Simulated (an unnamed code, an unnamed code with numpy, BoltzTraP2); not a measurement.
# Strain and the band edges of LiLuSe2 (invented, CuAu-ordered zincblende type), part 2 of 2

What does a small strain do to the gap and valleys of LiLuSe2 (invented, CuAu-ordered zincblende type)? The cell was relaxed beforehand at this level; its volume lies 15.3 % under that of the starting entry.

unnamed code; DFT PBE, scalar-relativistic, plane waves, PAW.

So far. Step 5 (Strained cell: uniform, -0.5 %): The pressure is 0.48 GPa.

### 9. Strained cell: along z, -0.5 %

The opposite sign, so that central differences cancel the even orders.

The cell differs from the one that the last finished run ended in (c 6.051 → 5.991 Å).

input.yaml

```yaml
crystal:
  lattice:
    - [4.3548180524, 0.0, 0.0]
    - [0.0, 4.3548180524, 0.0]
    - [0.0, 0.0, 5.9907369177]
  atoms:
    - { symbol: Li, position: [0.0, 0.0, 0.0] }
    - { symbol: Lu, position: [0.5, 0.5, 0.5] }
    - { symbol: Se, position: [0.0, 0.5, 0.2396181937] }
    - { symbol: Se, position: [0.5, 0.0, 0.7603818063] }
kpoints:
  mp_grid: { grid: [4, 4, 4] }
hamiltonian:
  xc: pbe
scf:
  occupations: { method: gaussian, width: 0.01 }
  n_extra_bands: 8
output:
  forces: true
  stress: true
  eigenvalues: true
  eigenstates:
    kpoints:
      - [-0.40074278, 0.5, 0.0]
      - [0.5, -0.40074278, 0.0]
      - [0.0, 0.0, 0.0]
      - [0.0, 0.0, 0.5]
  write_potential: true
  volumetric_format: npy
relax:
  adjacent_minimum: "off"
  f_tol: 0.002
  max_steps: 30
```

Started as:

```bash
dft run input.yaml --threads 2 --pin off --max-ram 5120MiB --backend cpu --events-out ev --progress --plain --runs-dir out
```

Numbers of over 12 decimals in the logs are rounded to 6 here.

What it wrote:

```text
[...]
Crystal: 4 atoms, lattice volume = 113.611 Å³
Basis set: ecut = 420 eV, 2213 PW (Γ), exchange–correlation on 60×60×90 points (8 copies of the dense FFT grid, shifted against one another)
Bands: 38, of which v1, the nominal top of the filled ones, is band 30 counted from 1 (29 counted from 0)
Symmetry: 8 space group operations
[...]
k-point 17: bands = [... 26 lower, 3.6430, 3.9652, 4.2651, 4.2651, 8.3374, 8.3374, 9.7543, 9.7936, ... 4 higher]
--- Relaxed structure (4 steps of the walk, 3 accepted, 0 SCFs on fresh bases) ---
  F+E_penalty+E_count = -25881.13179226 eV   max|allowed force component| = 1.574e-4 eV/Å
  atoms:
    - { symbol: Li, position: [0, 0.0, 0] }
    - { symbol: Lu, position: [0.5, 0.5, 0.5] }
    - { symbol: Se, position: [0, 0.5, 0.238817] }
    - { symbol: Se, position: [0.5, 0.0, 0.761183] }
[key lines of the parts left out:]
SCF converged after 3 iterations
Free energy (F): -25881.131792 eV
Fermi energy:    6.475308 eV
P = ⅓ Tr σ = 0.1370 GPa (1.370 kbar)
```

Run time: 15 s. Hardware: 2 threads of Arm Neoverse V2, shared host; peak memory 0.39 GiB; 29 s of CPU time.

From the run's Fermi level; bands 1 to 30 are filled. Levels at the listed points:

| k1 | k2 | k3 | band 28 (eV) | band 29 (eV) | band 30 (eV) | band 31 (eV) | band 32 (eV) | band 33 (eV) |
| --- | --- | --- | --- | --- | --- | --- | --- | --- |
| -0.4007 | 0.5 | 0 | -2.147 | -2.09 | -1.915 | 1.451 | 1.596 | 2.752 |
| 0.5 | -0.4007 | 0 | -2.147 | -2.09 | -1.915 | 1.451 | 1.596 | 2.752 |
| 0 | 0 | 0 | -2.034 | -1.725 | -1.725 | 1.666 | 1.946 | 2.442 |
| 0 | 0 | 0.5 | -2.626 | -1.476 | -1.476 | 1.999 | 3.128 | 3.265 |

### 10. Deformation potentials

Levels of different cells share no zero. Differences between bands need none; single edges are taken against the potential at the nuclei and a deep semicore band.

This step: DFT PBE, scalar-relativistic, plane waves, PAW (unnamed code with numpy post-processing).

Numbers from this step:

```
modulus for uniform scaling (Voigt)     : 30.8 GPa
conduction volume potential             : 2.284 eV, from the deepest semicore band
valence volume potential                : 1.616 eV, from the deepest semicore band
longitudinal constants                  : 51.1, 51.1, 31.3 GPa, along x, y and z of the run's Cartesian frame, ions relaxed
effective acoustic potentials           : 2.27, 2.82 eV, electrons and holes, as the scattering model takes them: the volume part, with a shear part where a uniaxial potential or b and d were obtained; below cubic symmetry the r.m.s. over the strain directions that were run, each counted once
bulk modulus                            : 29.2 GPa
volume deformation potential of the gap : 0.668 eV, dE_gap/dlnV
pressure coefficient of the gap         : -6.5 meV/GPa
```

Central differences at +-0.005; hydro per unit volume strain; mean over a degenerate set; potential at the nuclei: smooth potential under a Gaussian of 0.2 Å, mean over atoms; neither reference gives absolute potentials. Deformation, by row:

| strain | band | point | kx (Å⁻¹) | ky (Å⁻¹) | kz (Å⁻¹) | dE/d(strain), from the electrostatic potential at the nuclei (eV) | the same from the deepest semicore band (eV) | lowest branch less the mean (eV) | highest branch less the mean (eV) |
| --- | --- | --- | --- | --- | --- | --- | --- | --- | --- |
| hydro | conduction | (0.4,-0.5,0) | -0.578 | -0.721 | 0 | 1.639 | 2.284 | - | - |
| hydro | conduction | Γ | 0 | 0 | 0 | -1.59 | -0.945 | - | - |
| hydro | valence | Z | 0 | 0 | -0.522 | 0.97 | 1.616 | 0 | 0 |
| xx | conduction | (0.4,-0.5,0) | -0.578 | -0.721 | 0 | 2.336 | 3.252 | - | - |
| xx | conduction | (0.4,-0.5,0) | -0.721 | -0.578 | 0 | 0.632 | 1.548 | - | - |
| xx | conduction | Γ | 0 | 0 | 0 | -2.182 | -1.265 | - | - |
| xx | valence | Z | 0 | 0 | -0.522 | 0.293 | 1.209 | -3.006 | 3.006 |
| zz | conduction | (0.4,-0.5,0) | -0.578 | -0.721 | 0 | 1.934 | 1.952 | - | - |
| zz | conduction | Γ | 0 | 0 | 0 | -0.373 | -0.355 | - | - |
| zz | valence | Z | 0 | 0 | -0.522 | 2.297 | 2.315 | 0 | 0 |

One per cent more volume, by uniform scaling, moves the gap of 2.93 eV by +7 meV.

### 11. Outcome

- modulus for uniform scaling (Voigt): 30.8 GPa
- conduction volume potential: 2.284 eV, from the deepest semicore band
- valence volume potential: 1.616 eV, from the deepest semicore band
- longitudinal constants: 51.1, 51.1, 31.3 GPa, along x, y and z of the run's Cartesian frame, ions relaxed
- effective acoustic potentials: 2.27, 2.82 eV, electrons and holes, as the scattering model takes them: the volume part, with a shear part where a uniaxial potential or b and d were obtained; below cubic symmetry the r.m.s. over the strain directions that were run, each counted once
- bulk modulus: 29.2 GPa
- volume deformation potential of the gap: 0.668 eV, dE_gap/dlnV
- pressure coefficient of the gap: -6.5 meV/GPa

What this shows: The gap changes by 0.67 eV per unit of uniform volume strain, and by -6 meV per GPa of hydrostatic pressure. Uniform shrinking of the cell narrows the gap. Pressure strains the axes unevenly, so the pressure coefficient follows from the strain along each axis and is not the volume potential over the bulk modulus. Differences between bands need no reference. Shifts of a single edge depend on the reference, and neither one used here is absolute. Spin–orbit coupling is left out, which can shift and split bands of the heavier elements. The structure was built on a prototype and is not known to exist; its stability against other structures was not tested. Below cubic symmetry pressure strains the axes unequally, so the pressure coefficient is built from the potentials along the axes and differs from −a/B.

[Launcher and loader lines and one remark on files are left out of these logs.]

[Logs are printed without paths, hosts, clocks, repeated set-up lines and the standing remarks that a program may print on its own settings, such as how far it seeks lower states.]

[Hosts, paths, dates, database ids (printed as entryN), source tags and the programs' standing remarks are cut or masked in the printed files.]
